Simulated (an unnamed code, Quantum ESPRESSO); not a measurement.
# STM maps of silicene, 3×3 cell, one Si replaced by B, part 2 of 3

Wanted: constant-height and constant-current maps of silicene, 3×3 cell, one Si replaced by B.

Quantum ESPRESSO 7.5; plane-wave DFT, PBEsol, GBRV ultrasoft pseudopotentials; geometry and cross-check by the unnamed code with PAW datasets.

So far. Step 2 (Relaxation with the unnamed code): The relaxation lowers the energy by 80 meV an atom. Step 4 (Potential by pp.x): The vacuum is flat to 1.0 meV/Å, so its level is well defined. Inside the slab the curve depends on the local part of the pseudopotentials; only the vacuum level has a meaning of its own.

## 6. States from -1 to 0 eV

plot_num = 10 sums |ψ|² between emin and emax. In the Tersoff-Hamann picture the current is taken as proportional to this sum, best at low bias; filled states show at negative sample bias.

ildos0.in reads:

```
&inputpp
  prefix = 'nscf'
  outdir = './out'
  filplot = 'ildos0.dat'
  plot_num = 10
  emin = -3.8852
  emax = -2.8852
/
```

Run with:

```console
$ OMP_NUM_THREADS=1 mpirun -n 4 pp.x -in ildos0.in > ildos0.out
```

Read from the output:

```
corrugation, -1 to 0 eV, current set at 2.5 Å                                   : 1.184 Å
corrugation, -1 to 0 eV, current set at 3.5 Å                                   : 0.8394 Å
decay constant κ of the states from -1 to 0 eV (the density falls as exp(−2κz)) : 1.391 Å⁻¹
```

Window -1 to 0 eV. The planar mean of the window's density by height over the top atom:

| height over the top atom (Å) | planar mean of the window's density (e/Å³) |
| --- | --- |
| 1.50 | 0.00786 |
| 1.70 | 0.00499 |
| 1.90 | 0.00308 |
| 2.10 | 0.00186 |
| 2.30 | 0.00110 |
| 2.50 | 6.5e-4 |
| 2.70 | 3.8e-4 |
| 2.90 | 2.2e-4 |
| 3.10 | 1.3e-4 |
| 3.30 | 7.3e-5 |
| 3.50 | 4.1e-5 |
| 3.70 | 2.3e-5 |
| 3.90 | 1.3e-5 |
| 4.10 | 7.4e-6 |
| 4.30 | 4.3e-6 |
| 4.50 | 2.5e-6 |
| 4.70 | 1.5e-6 |
| 4.90 | 7.7e-7 |

Density over a1 and a2. Window -1 to 0 eV about the Fermi level; constant height, 2.5 Å over the top atom.

Ten even steps from '_' (0.14 × 1e-3 e/Å³) to '@' (1.31 × 1e-3 e/Å³), each cell a mean:
```
__..--++##%%%%**==::..____..--==**####**==::..____..--++##%%%%**==::..__
::==**%%@@@@%%**==::....::==**%%@@@@%%**==::....::==**%%@@@@%%**==::....
==**##@@@@%%##++==------==**%%@@@@@@##++==------==**##@@@@%%##++----::--
++****##****++==========++**######**++==========++****##****++==========
----==================================================================--
......::::--======----::......::::--======----::........::----====--::::
______..--==++++==--..______..::--==++====::..________..::======--::..__
____..--++****++==::..____..::--++****++--::________..--==++**++--::____
..::==**%%%%##**==::::..::--++##%%%%##++--::..__..::==**##%%##++--::..__
--++##%%@@@@%%**++==--==++**%%@@@@%%##++--::::::--++##%%@@%%##++--::::::
++**##%%%%%%##**++++++****##%%%%%%##++==------==++**######**++==------==
==++++++****************++++++++++======================================
::::::--====++++++++====--::::::----======----::::::::::::----====----::
____....--====++==--::..______..::--====--::..________..::--======--::..
____..::----==--::..________..--==++++++--::________..::==++++++==::..__
__..::::--==----::..____..::==++######++--::______..--++######**==::..__
::::----====----::::::--==++##%%@@%%##++--::::::--==**%%@@@@%%**==--::::
--------==============++**##%%@@%%##**++==----==++**##%%@@%%##**++======
==----------==++++**********##****++++==========++****####********++++==
::....::--==++******++====--------============--------====++++****++==--
____....--==++**++==--::........::--======--::........::--==****++==--..
____..::==******++--..______..::--==++++==::..______..::==******++--..__
```
Columns: a1 from 0 to 0.972; rows upwards: a2 from 0 to 0.972.

Tip height over the top atom over a1 and a2. Window -1 to 0 eV about the Fermi level; constant current, set by the mean density at 2.5 Å.

Ten even steps from '_' (1.66 Å) to '@' (2.74 Å), each cell a mean:
```
--++##%%@@@@@@%%##**==::--==**%%%%@@@@%%##**==::--++##%%@@@@@@%%##**==::
**##%%@@@@@@@@%%##**++++**##%%@@@@@@@@%%##**++++**##%%@@@@@@@@%%##**++++
##%%@@@@@@@@@@%%####**##%%%%@@@@@@@@@@%%####**##%%%%@@@@@@@@@@%%##****##
%%%%%%@@%%%%%%%%######%%%%%%@@@@@@%%%%%%######%%%%%%%%@@%%%%%%##########
################%%####################%%%%##############################
++==++++**##########****++++++++**##########**++++====++****########**++
__..--++**##%%%%##**++--::::==++####%%%%##**++::....--++**########**==::
__--++##%%%%%%%%##**==::::--++##%%%%%%%%##++--..__::++**%%%%%%%%##++--..
==**##%%@@@@@@%%##**++++++##%%@@@@@@@@%%##++==--==**##%%@@@@@@%%##++==--
##%%@@@@@@@@@@%%%%######%%%%@@@@@@@@@@%%##******##%%@@@@@@@@@@%%##******
%%%%@@@@@@@@@@%%%%%%%%%%@@@@@@@@@@@@%%%%########%%%%@@@@@@%%%%##########
##%%%%%%%%%%%%%%%%%%%%%%%%%%%%%%%%##################%%%%################
********##%%%%%%%%%%####**********##########****++++++****############**
----==++**##%%%%####**==----==++**########**++--::::--++**########**++==
__::==++**######**++--....::++**##%%%%%%##++--..__::==**##%%%%%%##**==::
--==++**######****++----==**##%%@@@@@@%%##++==::--++##%%%%@@@@%%##**==--
****##########**********##%%@@@@@@@@@@%%##**++++**##%%@@@@@@@@%%%%##****
####################%%%%%%@@@@@@@@@@%%%%########%%%%@@@@@@@@@@%%%%%%####
####****######%%%%%%%%%%%%@@@@%%%%%%%%%%######%%%%%%%%@@@@@@%%%%%%%%%%##
**++++****##%%%%%%%%%%%%################%%################%%%%%%%%%%%%##
----==++##%%%%%%%%%%##++======++**####%%####**++====++**##%%%%%%%%##**++
__::==**##%%@@%%%%##++--..::==**##%%%%%%##**==::..::==**##%%@@%%%%##++::
```
Columns: a1 from 0 to 0.972; rows upwards: a2 from 0 to 0.972.

Density over a1 and a2. Window -1 to 0 eV about the Fermi level; constant height, 3.5 Å over the top atom.

Ten even steps from '_' (0.90 × 1e-5 e/Å³) to '@' (7.16 × 1e-5 e/Å³), each cell a mean:
```
..--==**%%@@@@%%++----::..----++######**++::::..::--==**@@@@@@##++--::..
--==**%%@@@@@@%%====::----==**##%%%%%%**++----::--==##@@@@@@@@##==--::::
==##@@@@%%@@%%**====--==++####%%%%%%##**====--==++##@@@@%%@@%%++==----==
++##########++****++**++**########****++++++++**++##%%%%##****++++++==++
==========++++++++++**==++++++++++++++++++**++++========++==++++==++====
----..--====++++**==------::::----==++++++++==--::::::------++++++==::--
__..::----++++**====::::....::--====**++++==::::__..::::--======----::..
__::::--++######==----::..----==**####++----::..__::::--++**##**--::::__
::--++##@@@@@@%%++==------==##@@@@@@%%**----::::::::++**######**==::::::
==**%%%%%%@@@@%%**++++****%%@@@@%%@@%%**==--::----**##########**----::--
++%%%%@@@@@@%%####**######@@@@@@%%%%##====--====++####**####**==========
==++********############******++++==++++++++++====++++++++====++++++++==
------==++++******++**++==----------++++++==------::::------==++++++----
....::::====++++++++--::......::--====++==--::::....::::----++++==--::::
__....::====++==--::..____..::--++++##++==--::..__..::--++++##++==--::__
..::--::======----::....::--++**%%@@%%**==--..::..::==++##@@%%##==--::..
--::--==--====--------====**%%@@%%@@%%**----------==##@@%%@@@@##++==----
==--==============++****##%%@@@@@@@@##++++====++++##@@@@@@@@@@##**++++==
==------====++++****######%%%%%%##****++++++++**++##%%%%%%##%%####**++++
--::--::====++**##**##**++==++======++++++++++======++++****######++++==
......::==++######**++==::--::----==++++++==--::::----==++**######++==::
____::--++**%%##**++--::__..::--==++****==--::......::==****%%##++==::__
```
Columns: a1 from 0 to 0.972; rows upwards: a2 from 0 to 0.972.

Tip height over the top atom over a1 and a2. Window -1 to 0 eV about the Fermi level; constant current, set by the mean density at 3.5 Å.

Ten even steps from '_' (2.97 Å) to '@' (3.70 Å), each cell a mean:
```
::==**##%%@@@@%%##**==----==**##%%@@%%%%##**==::--==**##%%@@%%%%##++--::
++**%%%%@@@@%%%%##**++==++##%%%%@@@@%%%%##**====++**%%%%@@@@%%%%##++====
##%%%%@@@@@@%%%%********##%%@@@@@@@@%%%%********##%%%%@@@@%%%%%%********
%%%%%%%%%%%%############%%%%%%%%%%%%##########%%%%%%%%%%%%%%############
##********############**########################********##############**
========++**######****++++++++++****########**++========++**######**++++
__..--==**######****==--::----++**####%%##++==::__..--==++**####**++==::
__::==**##%%%%%%**++==----==++**##%%%%##**++--..__::++**##%%%%##**++--..
==++##%%@@@@%%%%##****++++**%%%%@@@@%%##**==----==**##%%@@@@%%%%**++----
####%%@@@@@@@@%%##########%%@@@@@@@@%%%%****++++**##%%@@@@@@%%##**++++++
%%%%%%@@%%@@@@@@%%@@%%%%@@@@@@@@@@%%%%%%****##**##%%%%@@%%%%####********
##########@@@@%%%%@@%%%%%%####################**######################**
++++****####%%%%%%%%####**++++++****######****++++++++++++****######**++
::--==++****%%%%##**++==--::====****####****==--::::--==++**####****====
__..==++****##****==--....::==++##%%%%%%**==--..__..--++##%%%%%%**++--::
--====**++******======--==++**%%%%%%%%##**++--::--++**##%%%%%%%%##++==--
++**++************++++****##%%@@@@@@%%##**++++++++##%%%%@@@@%%%%##****++
******************####%%@@%%@@@@@@%%%%%%##****##%%%%%%@@@@@@@@@@%%####**
****++******##%%%%%%%%@@@@%%%%%%%%############%%##%%%%%%%%@@@@%%%%%%%%##
++++==++****%%%%%%@@%%%%##**##******##########******##**##%%%%@@%%%%##**
----====**##%%%%%%%%##**++====++****######**++======++**##%%%%%%%%##**==
__..==**##@@@@@@%%##**--::----++**########**==::----++**##@@@@@@##**++::
```
Columns: a1 from 0 to 0.972; rows upwards: a2 from 0 to 0.972.

Density of the states in the window in the ca plane at fractional y = 0.220, with atoms of B and Si within 0.2 Å of it.

Values in units of 1e-2 Å⁻³, 13 rows by 16 columns, each cell a mean:
```
0.0 0.0 0.0 0.0 0.0 0.1 1.0 1.6 1.0 1.2 0.2 0.0 0.0 0.0 0.0 0.0
0.0 0.0 0.0 0.0 0.0 0.1 1.1 2.2 1.4 1.9 0.3 0.0 0.0 0.0 0.0 0.0
0.0 0.0 0.0 0.0 0.0 0.2 1.6 3.8 4.7 4.5 0.5 0.0 0.0 0.0 0.0 0.0
0.0 0.0 0.0 0.0 0.0 0.1 1.2 2.3 2.3 3.1 0.4 0.0 0.0 0.0 0.0 0.0
0.0 0.0 0.0 0.0 0.0 0.1 1.0 1.2 0.8 1.0 0.2 0.0 0.0 0.0 0.0 0.0
0.0 0.0 0.0 0.0 0.0 0.1 1.0 1.3 0.9 1.1 0.2 0.0 0.0 0.0 0.0 0.0
0.0 0.0 0.0 0.0 0.0 0.2 1.3 2.6 2.7 3.5 0.4 0.0 0.0 0.0 0.0 0.0
0.0 0.0 0.0 0.0 0.0 0.2 1.6 3.7 4.3 4.3 0.5 0.0 0.0 0.0 0.0 0.0
0.0 0.0 0.0 0.0 0.0 0.1 1.1 2.0 1.2 1.7 0.3 0.0 0.0 0.0 0.0 0.0
0.0 0.0 0.0 0.0 0.0 0.1 1.0 1.5 1.1 1.2 0.2 0.0 0.0 0.0 0.0 0.0
0.0 0.0 0.0 0.0 0.0 0.1 1.2 2.5 2.5 1.8 0.2 0.0 0.0 0.0 0.0 0.0
0.0 0.0 0.0 0.0 0.0 0.2 1.6 7.2 7.7 2.8 0.2 0.0 0.0 0.0 0.0 0.0
0.0 0.0 0.0 0.0 0.0 0.1 1.1 2.1 2.1 1.6 0.2 0.0 0.0 0.0 0.0 0.0
```
Columns run along c (15.4 Å), rows up along a (11.6 Å). Atoms in or near the plane, at fractional coordinates: B at (0.50, 0.11), Si at (0.51, 0.44), Si at (0.51, 0.78).

Shared out to the nearest atoms, the density of the states in the window (by size) has 95 % on Si; its largest share on one atom is 6 % (Si12), and it takes 15 of the 18 atoms to pass 80 %.

[end of part 2 of 3]

[Logs are printed without paths, hosts, clocks, repeated set-up lines and the standing remarks that a program may print on its own settings, such as how far it seeks lower states.]

[Hosts, paths, dates, database ids (printed as entryN), source tags and the programs' standing remarks are cut or masked in the printed files.]

[Maps of the electrostatic potential energy from the unnamed code leave out the sawtooth potential of an applied field or a dipole correction, so their vacuum need not be flat; planar profiles and work functions include it.]
